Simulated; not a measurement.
# H in Nb(100), 2x2: scattering by a point defect, part 3 of 3

How strong a scatterer is H in Nb(100), 2x2, and does relaxation matter?

unnamed code; plane-wave DFT, PBE, PAW files; ballistic transport by layer matching (Landauer), zero bias; PAW set soft_1 (the session's first sound run).

So far, resistivity per at.% scaled from this dense plane, with the factor 3/4 for isotropic scattering (µΩ cm): step 3 (resistance at ideal sites) 0.476.

## Step 5: Transmission after relaxation, relaxed yes

The transmission is solved again on the relaxed atoms.

This step: plane-wave DFT, PBE, PAW files; ballistic transport by layer matching (Landauer), zero bias; PAW set soft_1.

input.yaml

```yaml
crystal:
  lattice:
    - [6.6126, 0.0, 0.0]
    - [0.0, 6.6126, 0.0]
    - [0.0, 0.0, 29.7567]
  atoms:
    - { symbol: Nb, position: [0.0, 0.0, 0.0277777778] }
    - { symbol: Nb, position: [0.0, 0.5, 0.0277777778] }
    - { symbol: Nb, position: [0.5, 0.0, 0.0277777778] }
    - { symbol: Nb, position: [0.5, 0.5, 0.0277777778] }
    - { symbol: Nb, position: [0.25, 0.25, 0.0833333333] }
    - { symbol: Nb, position: [0.25, 0.75, 0.0833333333] }
    - { symbol: Nb, position: [0.75, 0.25, 0.0833333333] }
    - { symbol: Nb, position: [0.75, 0.75, 0.0833333333] }
    - { symbol: Nb, position: [0.0, 0.0, 0.1388888889] }
    - { symbol: Nb, position: [0.0, 0.5, 0.1388888889] }
    - { symbol: Nb, position: [0.5, 0.0, 0.1388888889] }
    - { symbol: Nb, position: [0.5, 0.5, 0.1388888889] }
    - { symbol: Nb, position: [0.25, 0.25, 0.1944444444] }
    - { symbol: Nb, position: [0.25, 0.75, 0.1944444444] }
    - { symbol: Nb, position: [0.75, 0.25, 0.1944444444] }
    - { symbol: Nb, position: [0.75, 0.75, 0.1944444444] }
    - { symbol: Nb, position: [0.0, 0.0, 0.25] }
    - { symbol: Nb, position: [0.0, 0.5, 0.25] }
    - { symbol: Nb, position: [0.5, 0.0, 0.25] }
    - { symbol: Nb, position: [0.5, 0.5, 0.25] }
    - { symbol: Nb, position: [0.2498093764, 0.2498093764, 0.3050765165] }
    - { symbol: Nb, position: [0.2498093764, 0.7501906236, 0.3050765165] }
    - { symbol: Nb, position: [0.7501906236, 0.2498093764, 0.3050765165] }
    - { symbol: Nb, position: [0.7501906236, 0.7501906236, 0.3050765165] }
    - { symbol: Nb, position: [0.0, 0.0, 0.360932911] }
    - { symbol: Nb, position: [0.0, 0.5, 0.360470335] }
    - { symbol: Nb, position: [0.5, 0.0, 0.360470335] }
    - { symbol: Nb, position: [0.5, 0.5, 0.3593824199] }
    - { symbol: Nb, position: [0.2491652655, 0.2491652655, 0.4155938689] }
    - { symbol: Nb, position: [0.2491652655, 0.7508347345, 0.4155938689] }
    - { symbol: Nb, position: [0.7508347345, 0.2491652655, 0.4155938689] }
    - { symbol: Nb, position: [0.7508347345, 0.7508347345, 0.4155938689] }
    - { symbol: Nb, position: [0.0, 0.0, 0.4727152615] }
    - { symbol: Nb, position: [0.0, 0.5, 0.4720069549] }
    - { symbol: Nb, position: [0.5, 0.0, 0.4720069549] }
    - { symbol: Nb, position: [0.5, 0.5, 0.4660236303] }
    - { symbol: Nb, position: [0.2494244855, 0.2494244855, 0.5275855973] }
    - { symbol: Nb, position: [0.2494244855, 0.7505755145, 0.5275855973] }
    - { symbol: Nb, position: [0.7505755145, 0.2494244855, 0.5275855973] }
    - { symbol: Nb, position: [0.7505755145, 0.7505755145, 0.5275855973] }
    - { symbol: Nb, position: [0.0, 0.0, 0.5824526218] }
    - { symbol: Nb, position: [0.0, 0.5, 0.5831461345] }
    - { symbol: Nb, position: [0.5, 0.0, 0.5831461345] }
    - { symbol: Nb, position: [0.5, 0.5, 0.5891247633] }
    - { symbol: Nb, position: [0.2491696754, 0.2491696754, 0.6395980787] }
    - { symbol: Nb, position: [0.2491696754, 0.7508303246, 0.6395980787] }
    - { symbol: Nb, position: [0.7508303246, 0.2491696754, 0.6395980787] }
    - { symbol: Nb, position: [0.7508303246, 0.7508303246, 0.6395980787] }
    - { symbol: Nb, position: [0.0, 0.0, 0.6942967448] }
    - { symbol: Nb, position: [0.0, 0.5, 0.6947533443] }
    - { symbol: Nb, position: [0.5, 0.0, 0.6947533443] }
    - { symbol: Nb, position: [0.5, 0.5, 0.6958393092] }
    - { symbol: H, position: [0.5, 0.5, 0.5275740164] }
    - { symbol: Nb, position: [0.25, 0.25, 0.75] }
    - { symbol: Nb, position: [0.25, 0.75, 0.75] }
    - { symbol: Nb, position: [0.75, 0.25, 0.75] }
    - { symbol: Nb, position: [0.75, 0.75, 0.75] }
    - { symbol: Nb, position: [0.0, 0.0, 0.8055555556] }
    - { symbol: Nb, position: [0.0, 0.5, 0.8055555556] }
    - { symbol: Nb, position: [0.5, 0.0, 0.8055555556] }
    - { symbol: Nb, position: [0.5, 0.5, 0.8055555556] }
    - { symbol: Nb, position: [0.25, 0.25, 0.8611111111] }
    - { symbol: Nb, position: [0.25, 0.75, 0.8611111111] }
    - { symbol: Nb, position: [0.75, 0.25, 0.8611111111] }
    - { symbol: Nb, position: [0.75, 0.75, 0.8611111111] }
    - { symbol: Nb, position: [0.0, 0.0, 0.9166666667] }
    - { symbol: Nb, position: [0.0, 0.5, 0.9166666667] }
    - { symbol: Nb, position: [0.5, 0.0, 0.9166666667] }
    - { symbol: Nb, position: [0.5, 0.5, 0.9166666667] }
    - { symbol: Nb, position: [0.25, 0.25, 0.9722222222] }
    - { symbol: Nb, position: [0.25, 0.75, 0.9722222222] }
    - { symbol: Nb, position: [0.75, 0.25, 0.9722222222] }
    - { symbol: Nb, position: [0.75, 0.75, 0.9722222222] }
kpoints:
  mp_grid: { grid: [4, 4, 1] }
hamiltonian:
  xc: pbe
  pseudopotentials: { kind: paw, paw: { folder: soft_1 } }
scf:
  occupations: { method: fermi_dirac, width: 0.1 }
output:
  transmission: { leads: [[0, 4]], kmesh: [8, 8], e_range: [-0.05, 0.05], de: 0.05 }
  write_potential: true
  write_density: true
  volumetric_format: npy
```

On the command line:

```
$ dft run input.yaml --threads 4 --pin off --max-ram 15360MiB --backend cpu --events-out ev --progress --plain --runs-dir out
```

Numbers of over 12 decimals in the logs are rounded to 6 here.

What it wrote:

```text
[...]
Crystal: 73 atoms, lattice volume = 1301.156 Å³
Basis set: ecut = 420 eV, 25467 PW (Γ)
Bands: 563, of which v1, the nominal top of the filled ones, is band 469 counted from 1 (468 counted from 0)
Symmetry: 8 space group operations
[...]
k-points: 6 of 16
[...]
SCF iter   1: F=—  HF=-327820.337936 eV  |F-HF|=—  |Δ(HF+E_count)|=         —  Δρ=8.05e-2  dr2=8.62e2  ethr=3.10e-3  ⟨swp⟩=6.3  Hψ=13801  notcnv=0  defer=2
[...]
SCF iter   9: F=-327784.462113 eV  HF=-327784.462113 eV  |F-HF|=1.31e-8  |Δ(HF+E_count)|=   1.66e-8  Δρ=4.99e-7  dr2=1.49e-8  ethr=1.07e-11  ⟨swp⟩=11.5  Hψ=9634  notcnv=0
SCF 1 converged in 9 iterations: F = -327784.462113 eV  dr2 = 1.49e-8
[...]
transmission: 90 of 825 steps passed
transmission: 165 of 825 steps passed
[...]
transmission: 825 of 825 steps passed
SCF converged after 9 iterations
Free energy (F): -327784.462113 eV
[...]
Internal energy: -327781.000657 eV  (E = F + TS)
E sigma→0 (E₀):  -327782.731385 eV
Entropy (-TS):   -3.461456 eV (-47.417 meV/atom)
Fermi energy:    17.750548 eV
[...]
--- Band table (eV; the first three rows and the last of 6) ---
  k-point 0: bands = [... 465 lower, 18.1925, 18.2225, 18.3738, 18.4014, 18.4014, 18.4184, 18.4278, 18.4278, ... 90 higher]
  k-point 1: bands = [... 465 lower, 18.0341, 18.0390, 18.0505, 18.0525, 18.0662, 18.0768, 18.0926, 18.1846, ... 90 higher]
  k-point 2: bands = [... 465 lower, 17.6675, 17.6827, 17.6915, 17.7007, 17.7011, 17.7139, 17.7155, 17.7510, ... 90 higher]
  k-point 5: bands = [... 465 lower, 17.1628, 17.1796, 17.1798, 17.1798, 17.1924, 17.1924, 17.1989, 17.2632, ... 90 higher]
--- Transmission ---
  basis      : 385 plane waves across, 55 finite elements along
  points     : 15, standing for a mesh of 8 x 8
[...]
channels       : 1.060938e1 a spin
[...]
junction   : crystal 0 to crystal 0, 0.96 to 29.06 Å
    transmission   : 9.194144e0 a spin
[...]
```

Elapsed: 14 min, on 4 threads of Arm Neoverse V1, shared host; peak memory 9.1 GiB.

This step gave:

- free energy: -327784.4621 eV
- energy at zero smearing: -327782.7314 eV
- transmission per spin nearest the Fermi level: 9.194
- step of the lead's potential: 2.1 meV

Per spin. Table of transmission, zone mean by energy, zero at the Fermi level:

```tsv
energy (eV)	transmission, zone mean
-0.0500	9.74
0.0000	9.19
0.0500	8.91
```

Transmission over k1 and k2. At 0.0000 eV from the Fermi level.

Ten even steps from '0' (3.9) to '9' (11.9):
```
04589854
45679765
68768678
79988899
68768678
45679765
04589854
00467640
```
Columns: k1 (b1) from -0.5 to 0.375; rows upwards: k2 (b2) from -0.5 to 0.375.

Over the solved energies the transmission per spin lies between 8.91 and 9.74, out of 10.7 channels of the lead on average (up to 11.4).

## Step 6: Resistance after relaxation

This step: plane-wave DFT, PBE, PAW files; ballistic transport by layer matching (Landauer), zero bias; area resistance of the defect plane and resistivity an atomic per cent; PAW set soft_1.

Numbers from this step:

- area resistance: 0.08225 fΩ m²
- T over the leads' mean channel count: 0.8647
- resistivity per at.% scaled from this dense plane, with the factor 3/4 for isotropic scattering: 1.493 µΩ cm

Averaged over the energies near the Fermi level, 86.5 % of the channels pass, which makes 0.0823 fΩ m², against 0.0262 on ideal sites.

## Step 7: Results

| Item | Value |
| --- | --- |
| share of channels that pass, rigid | 0.952 |
| area resistance, rigid | 0.0262 fΩ m² |
| resistivity per at.% from the area resistance, times 3/4, rigid | 0.476 µΩ cm |
| share of channels that pass, relaxed | 0.865 |
| area resistance, relaxed | 0.0823 fΩ m² |
| resistivity per at.% from the area resistance, times 3/4, relaxed | 1.49 µΩ cm |

The plane of defects adds 0.082 fΩ m². Scaled to one atomic per cent that is 2.0 µΩ cm as it stands and 1.5 with the factor 3/4 for isotropic scattering on a spherical Fermi surface. These are rough estimates of the dilute value, not bounds. One H in each 2x2 cell reflects 14 % of the lead's channels. The relaxed cell differs by 214 % in resistance; between the two runs the lead's own channel count goes from 10.7 to 10.7, so the change comes from the moved atoms. The defects form a dense periodic sheet that scatters coherently, unlike a dilute random alloy. T and N are means over the solved energies nearest the Fermi level.

[Logs are printed without paths, hosts, clocks, repeated set-up lines and the standing remarks that a program may print on its own settings, such as how far it seeks lower states.]

[Hosts, paths, dates, database ids (printed as entryN), source tags and the programs' standing remarks are cut or masked in the printed files.]
